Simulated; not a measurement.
# MgAl4 (built on the sites of a database entry of SrGa4): phonon inputs changed

Aim: a phonon run on MgAl4 (built on the sites of a database entry of SrGa4) at the usual settings, then tests of other inputs against it.

Main program and level: unnamed code; DFT PBE+D4, scalar-relativistic, plane waves, PAW.

The structure was built from a prototype and need not be the compound's stable phase.

**1. Starting point**

The structure is tetragonal, space group I4/mmm (No. 139). Conventional cell: a = 4.062 Å, b = 4.062 Å, c = 11.672 Å, α = 90.00°, β = 90.00°, γ = 90.00°. Nearest to Mg lie 8 Al at 3.13 Å. Nearest to Al lie 5 Al at 2.48 to 2.63 Å and 4 Mg at 3.13 Å. Nearest to Al lie 8 Al at 2.63 to 2.87 Å. Farther neighbours are not listed.

**2. Modes at Γ**

The cell comes from relaxations at this level that are not shown. The zone centre comes first: it holds the modes that light can see, as far as symmetry allows. No field response is asked, since the mesh shows no gap.

input.yaml

```yaml
crystal:
  lattice:
    - [-2.0310792746, 2.0310792746, 5.8358540954]
    - [2.0310792746, -2.0310792746, 5.8358540954]
    - [2.0310792746, 2.0310792746, -5.8358540954]
  atoms:
    - { symbol: Mg, position: [0.0, 0.0, 0.0] }
    - { symbol: Al, position: [0.3937261687, 0.3937261687, 0.0] }
    - { symbol: Al, position: [0.6062738313, 0.6062738313, 0.0] }
    - { symbol: Al, position: [0.75, 0.25, 0.5] }
    - { symbol: Al, position: [0.25, 0.75, 0.5] }
kpoints:
  mp_grid: { grid: [12, 12, 12] }
hamiltonian:
  xc: pbe
  dispersion: d4
scf:
  occupations: { method: methfessel_paxton, width: 0.2 }
output:
  eigenvalues: true
phonons:
  method: dfpt
```

On the command line:

```sh
$ dft run input.yaml --threads 8 --pin off --max-ram 14336MiB --backend cpu --events-out ev --progress --plain --runs-dir out
```

Numbers of over 12 decimals in the logs are rounded to 6 here.

The log of the run:

```text
zone centre: on kpoints.mp_grid the ground state, and the responses unless they are solved on pairs of k-points, stand on 280 of the mesh's 1728 k-points, reduced under 4 symmetry operations, with k and −k counted as one. Each operation leaves every solved displacement unchanged or reverses it
Engine: dft, x86_64-unknown-linux-gnu
Pseudopotentials: kind: paw
Pseudopotential: Mg, paw, valence charge 10, recommended cutoff 420 eV (normal), Mg.paw
Pseudopotential: Al, paw, valence charge 3, recommended cutoff 420 eV (normal), Al.paw
Functional definition: PBE
  parameter kappa = 0.804
  parameter beta = 0.066725
  exchange = pbe_x(kappa = kappa, mu = beta*pi^2/3)
  correlation = pbe_c(beta = beta)
Crystal: 5 atoms, lattice volume = 96.298 Å³
Basis set: ecut = 420 eV, 1871 PW (Γ), exchange–correlation on 90×90×90 points (8 copies of the dense FFT grid, shifted against one another)
Bands: 16, of which v1, the nominal top of the filled ones, is band 11 counted from 1 (10 counted from 0)
Symmetry: 16 space group operations
k-points: 280 of 1728 (irreducible under 4 space group operations, time reversal used)
Non-local potential: Mg, projectors of the file, l = 0: 3, l = 1: 2, l = 2: 1
Non-local potential: Al, projectors of the file, l = 0: 2, l = 1: 2, l = 2: 1
PAW form: soft (Blöchl's): semilocal exchange-correlation on the pseudo side does not see the compensation charge
PAW one-centre angular grid: Mg, 110 points (default); XC on 64 Gauss nodes
PAW one-centre angular grid: Al, 110 points (default); XC on 64 Gauss nodes
Initial density: superposition of atomic densities (neutral atoms: chi_scale 0, normalization atom), corrected by the library's trained network
Initial wavefunctions: pseudopotential atomic-orbital guess
Functional: x = pbe(κ = 0.804, μ = 0.219515), c = pbe(β = 0.066725)
SCF iter   1: F=—  HF=-4074.622167 eV  |F-HF|=—  |Δ(HF+E_count)|=         —  Δρ=1.38e-3  dr2=6.27e-3  ethr=1.77e-3  ⟨swp⟩=5.9  Hψ=25855  notcnv=0
preconditioner: auto → Kerker (q_TF=auto, 2.133 Å⁻¹)  [metal: Δε(μ)=0.007 eV  Ē_g=6.219 eV  σ=0.200 eV  W_gap=0.03  n_scr=10 (ndim 8)  ℏωp=14.2 eV  f_vac=0.000  D(μ)=2.03/eV (n_scr^D=10)]
SCF iter   2: F=—  HF=-4074.621424 eV  |F-HF|=—  |Δ(HF+E_count)|=   7.43e-4  S|Δr|=    0.00e0  Δρ=8.67e-4  dr2=2.41e-3  ethr=2.85e-5  ⟨swp⟩=1.9  Hψ=7697  notcnv=0
SCF iter   3: F=—  HF=-4074.621044 eV  |F-HF|=—  |Δ(HF+E_count)|=   3.80e-4  S|Δr|=    0.00e0  Δρ=3.40e-4  dr2=1.25e-4  ethr=1.09e-5  ⟨swp⟩=2.5  Hψ=7176  notcnv=0
SCF iter   4: F=—  HF=-4074.620969 eV  |F-HF|=—  |Δ(HF+E_count)|=   7.50e-5  S|Δr|=    0.00e0  Δρ=1.18e-4  dr2=1.32e-5  ethr=5.69e-7  ⟨swp⟩=2.1  Hψ=7204  notcnv=0
SCF iter   5: F=—  HF=-4074.620963 eV  |F-HF|=—  |Δ(HF+E_count)|=   5.84e-6  S|Δr|=    0.00e0  Δρ=4.73e-5  dr2=8.00e-7  ethr=5.98e-8  ⟨swp⟩=2.0  Hψ=7332  notcnv=0
SCF iter   6: F=—  HF=-4074.620970 eV  |F-HF|=—  |Δ(HF+E_count)|=   6.97e-6  S|Δr|=    0.00e0  Δρ=8.10e-6  dr2=3.41e-8  ethr=3.64e-9  ⟨swp⟩=2.0  Hψ=5686  notcnv=0
SCF iter   7: F=—  HF=-4074.620970 eV  |F-HF|=—  |Δ(HF+E_count)|=   2.47e-8  S|Δr|=    0.00e0  Δρ=7.96e-7  dr2=5.24e-10  ethr=1.55e-10  ⟨swp⟩=2.1  Hψ=7169  notcnv=0
SCF iter   8: F=—  HF=-4074.620970 eV  |F-HF|=—  |Δ(HF+E_count)|=  6.37e-11  S|Δr|=    0.00e0  Δρ=2.21e-7  dr2=2.86e-11  ethr=2.38e-12  ⟨swp⟩=2.0  Hψ=6467  notcnv=0
SCF iter   9: F=-4074.620970 eV  HF=-4074.620970 eV  |F-HF|=1.82e-12  |Δ(HF+E_count)|=  2.00e-11  S|Δr|=    0.00e0  Δρ=4.07e-8  dr2=9.15e-13  ethr=1.00e-12  ⟨swp⟩=5.6  Hψ=18231  notcnv=0
SCF 1 converged in 9 iterations: F = -4074.620970 eV  dr2 = 9.15e-13
  greatest PAW one-centre occupation: 1.000 electrons in one spin orbital (limit 2), on the Mg atom at site 0 (counted from 0), in its partial waves of l = 0
DFPT response loops at Γ: preconditioner auto → Kerker (q_TF=auto, 2.133 Å⁻¹) (partly filled bands, converged f_vac=0.000); β = 1.00, the filter's whole step (`scf.mixing.beta` (0.50) is not read by the response loops under this deck's `scf.mixing.preconditioner`; to damp them name `kerker` or `kerker_dos`, under which they read `scf.mixing.beta`, and type it under 1.00, their step now; both keys bind the ground state too); Broyden in place of MSR1
SCF converged after 9 iterations
Stability not checked: this state was not tested for a lower state beside it, because cold or Methfessel-Paxton smearing, or corrected tetrahedra, fill the levels in a way that the test cannot read (fill_not_monotonic; see scf.lower_state_search)
Free energy (F): -4074.620970 eV
Harris-Foulkes:  -4074.620970 eV  (|F-HF|=1.82e-12)
Internal energy: -4074.622821 eV  (E = F + TS)
E sigma→0 (E₀):  -4074.621433 eV
Entropy (-TS):   0.001851 eV (0.370 meV/atom)
Fermi energy:    6.606438 eV
--- Per-component energies (eV) ---
  E_band       = -325.682680
  E_kinetic    = 164.707172
  E_local      = -1820.439246  (includes V_loc(G=0)·N_el)
  E_nonlocal   = 138.764542
  E_hartree    = 693.441126
  E_xc         = -186.053864
  E_vxc        = -150.717455  (∫ρ·V_xc dr)
  E_paw        = -2163.305872  (= ΣΔE_a)
  E_vpaw       = -44.879904  (= ΣTr[D̂ρ^β])
  E_aug_tail   = -0.000012  (compensation charges beyond the density's cutoff)
  E_ewald      = -900.360833
  E_disp       = -1.375835  (pairwise vdW)
  E_smearing   = 0.001851  (= −TS)
  E_closure    = -0.000000  (closes the sum)
  Σ components = -4074.620970   (vs F -4074.620970, Δ=0.00e0)
--- Band table (eV; the first three rows and the last of 280) ---
  k-point 0: bands = [... 7 lower, 4.9571, 4.9571, 6.4765, 6.7020, 6.7020, 6.9185, 7.9210, 8.3782, ... 1 higher]
  k-point 1: bands = [... 7 lower, 4.2283, 4.4011, 5.9291, 6.0234, 7.4133, 7.7185, 8.8960, 9.2033, ... 1 higher]
  k-point 2: bands = [... 7 lower, 3.2446, 3.6298, 4.9598, 5.0591, 8.6740, 9.0107, 9.2317, 10.4123, ... 1 higher]
  k-point 279: bands = [... 7 lower, 4.5862, 5.0472, 6.0051, 6.5872, 6.8977, 8.7222, 8.7222, 9.1869, ... 1 higher]
--- Phonons (Γ-DFPT): 6 representative perturbations + reference, on 280 of 1728 k-points (Σ response iterations 18) ---
  k mesh reduced under 4 symmetry operations, with k and −k counted as one. Each operation leaves every solved displacement unchanged or reverses it
  ASR residual: 8.770e-5 → 0.000e0 eV/Å²; symmetrization residual: 5.108e-6 eV/Å²
  pairwise dispersion correction: d4 (s6 = 1.0, s8 = 0.95948085, s9 = 1.0, a1 = 0.38574991, a2_bohr = 4.80688534), with the weights of each atom's references fixed at the reference crystal's, and the forces and stress that the weights' published response gives there kept as a pressure on the atom's counted neighbours (hamiltonian.dispersion)
  ASR residual per site (eV/Å²): 8.77e-5 6.10e-6 6.10e-6 1.18e-5 1.18e-5
  Γ frequencies (cm⁻¹): 0.00 0.00 0.00 104.21 119.81 119.81 147.62 147.62 216.85 282.88 282.88 323.71 327.70 327.70 430.46
  non-analytic LO–TO correction: not included (Born effective charges unavailable; polar crystals: no LO–TO splitting at Γ)
```

It took 43 s on 8 threads of Intel Xeon Platinum 8375C at 2.90GHz (Ice Lake), shared host; peak memory 1.7 GiB.

Reading the cycles: dr2 is the Hartree energy of the density residual (eV), the measure of convergence; HF is the Harris–Foulkes estimate of the energy, which meets the free energy F at convergence.

This step gave:

```yaml
volume_per_atom: 19.26 Å³
gap_on_the_k_mesh: 0 eV
sum_rule_residual_before_enforcement: 8.77e-5 eV/Å²
point_group: 4/mmm
highest_optical_mode_at_the_zone_centre_no_lo_to_term: 430.5 cm⁻¹
lowest_optical_zone_centre_mode: 104.2 cm⁻¹
```

Patterns of degenerate modes are one choice out of their space. Modes at Γ, with each element's share of the kinetic energy:

| mode | frequency (cm⁻¹) | symmetry | Mg % | Al % |
| --- | --- | --- | --- | --- |
| 1 | 0.0 | acoustic | 18 | 82 |
| 2 | 0.0 | acoustic | 18 | 82 |
| 3 | 0.0 | acoustic | 18 | 82 |
| 4 | 104.2 | A2u | 82 | 18 |
| 5 | 119.8 | Eg | 0 | 100 |
| 6 | 119.8 | Eg | 0 | 100 |
| 7 | 147.6 | Eu | 77 | 23 |
| 8 | 147.6 | Eu | 77 | 23 |
| 9 | 216.8 | B1g | 0 | 100 |
| 10 | 282.9 | Eu | 5 | 95 |
| 11 | 282.9 | Eu | 5 | 95 |
| 12 | 323.7 | A2u | 0 | 100 |
| 13 | 327.7 | Eg | 0 | 100 |
| 14 | 327.7 | Eg | 0 | 100 |
| 15 | 430.5 | A1g | 0 | 100 |

Displacements in mode 4 (104.2 cm⁻¹), the largest set to 1:
```
Mg1  0.00  0.00  1.00
Al2  0.00  0.00 -0.22
Al3  0.00  0.00 -0.22
Al4  0.00  0.00 -0.23
Al5  0.00  0.00 -0.23
```

Displacements in mode 9 (216.8 cm⁻¹), the largest set to 1:
```
Mg1  0.00  0.00  0.00
Al2  0.00  0.00  0.00
Al3  0.00  0.00  0.00
Al4  0.00  0.00 -1.00
Al5  0.00  0.00  1.00
```

Before it was imposed, the acoustic sum rule was missed by 8.8e-5 eV/Å². Small misses are needed for a sound result but don't prove that mesh and cutoff are converged. The lowest optical mode is real, 104 cm⁻¹.

**3. Phonons on a q mesh**

Stability and thermal properties need the whole zone. Linear response on a 2×2×2 q mesh gives force constants as far as a supercell of that size would.

Edit input.yaml of step 2 so:

```diff
@@ -22 +22,10 @@
   method: dfpt
+  qmesh: [2, 2, 2]
+  temperatures: { t_max: 1000, t_step: 50 }
+  qpath:
+    path:
+      - [[0.0, 0.0, 0.0], [0.0, 0.0, 0.5], [0.25, 0.25, 0.25], [0.0, 0.5, 0.0], [0.0, 0.0, 0.0], [0.5, 0.5, -0.5], [0.28028202, 0.71971798, -0.28028202]]
+      - [[-0.28028202, 0.28028202, 0.28028202], [0.0, 0.0, 0.0]]
+      - [[0.0, 0.0, 0.5], [-0.06056405, 0.06056405, 0.5]]
+      - [[0.5, 0.5, -0.06056405], [0.5, 0.5, -0.5]]
+    npoints: 10
```

The log of the run:

```text
Warning: phonons: the dynamical matrix that this run interpolates holds no multipole term above the dipole-dipole one, and a site of this crystal is no centre of inversion, so its interpolated transverse optical and acoustic branches and sound speeds can stay off near Gamma, and the density of states and the thermodynamics with them. What a run solves at a wave vector of phonons.qpoints, Gamma apart, where the deck admits one, is free of this, and under fd what a larger phonons.supercell samples
[...]
Crystal: 5 atoms, lattice volume = 96.298 Å³
Basis set: ecut = 420 eV, 1871 PW (Γ), exchange–correlation on 90×90×90 points (8 copies of the dense FFT grid, shifted against one another)
Bands: 16, of which v1, the nominal top of the filled ones, is band 11 counted from 1 (10 counted from 0)
Symmetry: 16 space group operations
k-points: 163 of 1728
[...]
SCF iter   1: F=—  HF=-4074.622169 eV  |F-HF|=—  |Δ(HF+E_count)|=         —  Δρ=1.38e-3  dr2=6.28e-3  ethr=1.77e-3  ⟨swp⟩=5.9  Hψ=15052  notcnv=0
[...]
SCF iter   9: F=-4074.620970 eV  HF=-4074.620970 eV  |F-HF|=9.09e-13  |Δ(HF+E_count)|=  1.82e-11  S|Δr|=    0.00e0  Δρ=4.24e-8  dr2=9.84e-13  ethr=1.00e-12  ⟨swp⟩=5.7  Hψ=10643  notcnv=0
SCF 1 converged in 9 iterations: F = -4074.620970 eV  dr2 = 9.84e-13
[...]
iter 1 solved again at ethr=5.71e-8 eV; its pass at ethr=3.10e-3 eV (dr2=1.26e-5 eV) is discarded
SCF iter   1: F=—  HF=-4074.620962 eV  |F-HF|=—  |Δ(HF+E_count)|=         —  Δρ=3.32e-7  dr2=3.86e-11  ethr=5.71e-8  ⟨swp⟩=3.4  Hψ=22805  notcnv=0
eigensolver tolerance schedule: the retry pair's looser diagonalisation over-reported the residual by 325174.54 of it (diagonalisation noise at an unbounded share of the residual, at the tolerance the schedule requests for it); recorded, not acted on — ethr = c·dr2/N_el stays at c = 1.0e-1
[...]
SCF iter   2: F=—  HF=-4074.620970 eV  |F-HF|=—  |Δ(HF+E_count)|=   7.95e-6  S|Δr|=    0.00e0  Δρ=1.88e-7  dr2=1.11e-11  ethr=1.00e-12  ⟨swp⟩=3.1  Hψ=5942  notcnv=0
SCF iter   3: F=-4074.620970 eV  HF=-4074.620970 eV  |F-HF|=9.09e-12  |Δ(HF+E_count)|=  1.36e-11  S|Δr|=    0.00e0  Δρ=1.05e-7  dr2=3.68e-12  ethr=1.00e-12  ⟨swp⟩=3.6  Hψ=7578  notcnv=0
SCF 2 converged in 3 iterations: F = -4074.620970 eV  dr2 = 3.68e-12
phonons: the bands overlap, so this run is a metal and interpolates without the dipole-dipole term. If the crystal is really an insulator or semiconductor, its LO-TO splitting is missing
NSCF: frozen V_eff on 163 k-points
[...]
DFPT response loops at q = (0, 0, 0) (fractional): preconditioner auto → Kerker (q_TF=auto, 2.133 Å⁻¹) (partly filled bands, converged f_vac=0.000); β = 1.00, the filter's whole step (`scf.mixing.beta` (0.50) is not read by the response loops under this deck's `scf.mixing.preconditioner`; to damp them name `kerker` or `kerker_dos`, under which they read `scf.mixing.beta`, and type it under 1.00, their step now; both keys bind the ground state too); Broyden in place of MSR1
[...]
SCF converged after 9 iterations
[...]
Free energy (F): -4074.620970 eV
[...]
Internal energy: -4074.622821 eV  (E = F + TS)
E sigma→0 (E₀):  -4074.621433 eV
Entropy (-TS):   0.001851 eV (0.370 meV/atom)
Fermi energy:    6.606438 eV
[...]
--- Band table (eV; the first three rows and the last of 163) ---
  k-point 0: bands = [... 7 lower, 4.9571, 4.9571, 6.4765, 6.7020, 6.7020, 6.9185, 7.9210, 8.3782, ... 1 higher]
  k-point 1: bands = [... 7 lower, 4.2283, 4.4011, 5.9291, 6.0234, 7.4133, 7.7185, 8.8960, 9.2033, ... 1 higher]
  k-point 2: bands = [... 7 lower, 3.2446, 3.6298, 4.9598, 5.0591, 8.6740, 9.0107, 9.2317, 10.4123, ... 1 higher]
  k-point 162: bands = [... 7 lower, 4.5862, 5.0472, 6.0051, 6.5872, 6.8977, 8.7222, 8.7222, 9.1869, ... 1 higher]
--- Phonons (Γ-DFPT): 6 representative perturbations + reference (Σ response iterations 18) ---
  ASR residual: 9.102e-5 → 0.000e0 eV/Å²; symmetrization residual: 5.068e-6 eV/Å²
[...]
ASR residual per site (eV/Å²): 9.10e-5 6.58e-6 6.58e-6 1.20e-5 1.20e-5
[...]
--- Phonons (arbitrary-q DFPT): 4 irreducible q on the 2×2×2 mesh ---
  q = [0.0000, 0.0000, 0.0000] (star 1, of the zone-centre solve; hermiticity 8.55e-7, symmetrization 6.44e-14): -0.00 0.00 0.00 104.21 119.81 119.81 147.62 147.62 216.85 282.88 282.88 323.71 327.70 327.70 430.46
  q = [0.0000, 0.0000, -0.5000] (star 2, 6 solved perturbations in 2268 linear systems a pass and spin channel, the states on 476 of 1728 k-point pairs; hermiticity 1.14e-6, symmetrization 7.48e-13): -79.49 39.76 89.88 115.61 148.83 162.21 197.13 198.34 211.70 242.13 256.45 304.15 316.63 342.82 431.00
  q = [0.0000, -0.5000, 0.0000] (star 4, 9 solved perturbations on 476 of 1728 k-point pairs; hermiticity 5.80e-7, symmetrization 6.04e-13): 36.54 64.94 87.54 105.26 133.31 137.24 137.80 183.80 235.25 280.48 286.41 302.03 302.73 325.83 431.13
[...]
sum rule: each row above includes the acoustic sum rule's correction from the zone centre's row sums; it moved no ω² by more than (1.01 cm⁻¹)²
  mesh force constants: q→R imaginary residual 8.70e-18; ASR residual 9.102e-5 → 0.000e0 eV/Å²; symmetrization residual 2.665e-15 eV/Å²
  interpolated dispersion: 94 rows × 15 modes
  density of states and harmonic sums: on the 16×16×22 q-mesh, interpolated from the force constants of a 2×2×2 supercell (no non-analytic term)
  largest difference from the sums on the solved wave vectors: F 4.72e-3 eV, S 1.97e-5 and C_V 8.03e-6 eV/K
  zero-point energy: 0.186522 eV/cell   skipped modes (ω ≤ 0): 1060, of them read as no rigid motion or as one in doubt: 1057 (7.177e-1 modes/cell left out, lowest -79.49 cm⁻¹)   left out of the sums: 4.79e-2 of the cell's modes: C_V's classical limit lies that fraction below 3 k_B per atom; for a crystal, a wire or a layer, F and S can be off by more, and a phonons.interpolated_qmesh denser along its periods is the remedy for the sampling
```

It took 3.5 min on 8 threads; peak memory 2.1 GiB.

Numbers from this step:

```
sum-rule residual before enforcement                    : 9.10e-5 eV/Å²
lowest frequency on the path                            : -79.49 cm⁻¹
highest frequency on the path or at a solved wavevector : 432.3 cm⁻¹
lowest mode on the q mesh (acoustic modes at Γ apart)   : -79.49 cm⁻¹
```

Frequencies (cm⁻¹) solved at each irreducible wavevector; negative means imaginary. Frequencies by wavevector, by row:

| q in reciprocal lattice units | star | mode 1 | mode 2 | mode 3 | mode 4 | mode 13 | mode 14 | mode 15 |
| --- | --- | --- | --- | --- | --- | --- | --- | --- |
| 0 0 0 | 1 | 0 | 0 | 0 | 104.2 | 327.7 | 327.7 | 430.5 |
| 0 0 -0.5 | 2 | -79.5 | 39.8 | 89.9 | 115.6 | 316.6 | 342.8 | 431 |
| 0 -0.5 0 | 4 | 36.5 | 64.9 | 87.5 | 105.3 | 302.7 | 325.8 | 431.1 |
| -0.5 -0.5 -0.5 | 1 | 48.8 | 48.8 | 79.8 | 79.8 | 327.2 | 327.2 | 432 |

Symmetry leaves 4 wavevectors to solve. The lowest mode among them, the acoustic zeros apart, lies at q = (0, 0, -0.5) and is imaginary, 79.5i cm⁻¹, so the energy falls along it.

**4. Test: Raman by displacements**

The change under test: Raman by displacements. Against the base run the input also has a cap on SCF iterations.

input.yaml, the sections that differ from step 3:

```yaml
scf:
  occupations: { method: methfessel_paxton, width: 0.2 }
  max_iter: 50
phonons:
  method: fd
  supercell: [1, 1, 1]
  raman: true
# crystal, kpoints, hamiltonian, output: as in step 3
```

The log of the run:

```text
Error: invalid value for `phonons.raman`: set with method: fd — Raman tensors are formed of the response to a field inside a basis, which finite displacements do not solve; remove raman or use method: dfpt
```

The job ended after 0.03 s (8 threads; peak memory 0.043 GiB).

The program refused the input before any cycle.

The program's message: “Error: invalid value for `phonons.raman`: set with method: fd — Raman tensors are formed of the response to a field inside a basis, which finite displacements do not solve; remove raman or use method: …”

The fault put into the input: Raman tensors asked of finite displacements.

(Part 1 of 2 ends here.)

[Logs are printed without paths, hosts, clocks, repeated set-up lines and the standing remarks that a program may print on its own settings, such as how far it seeks lower states.]

[Hosts, paths, dates, database ids (printed as entryN), source tags and the programs' standing remarks are cut or masked in the printed files.]
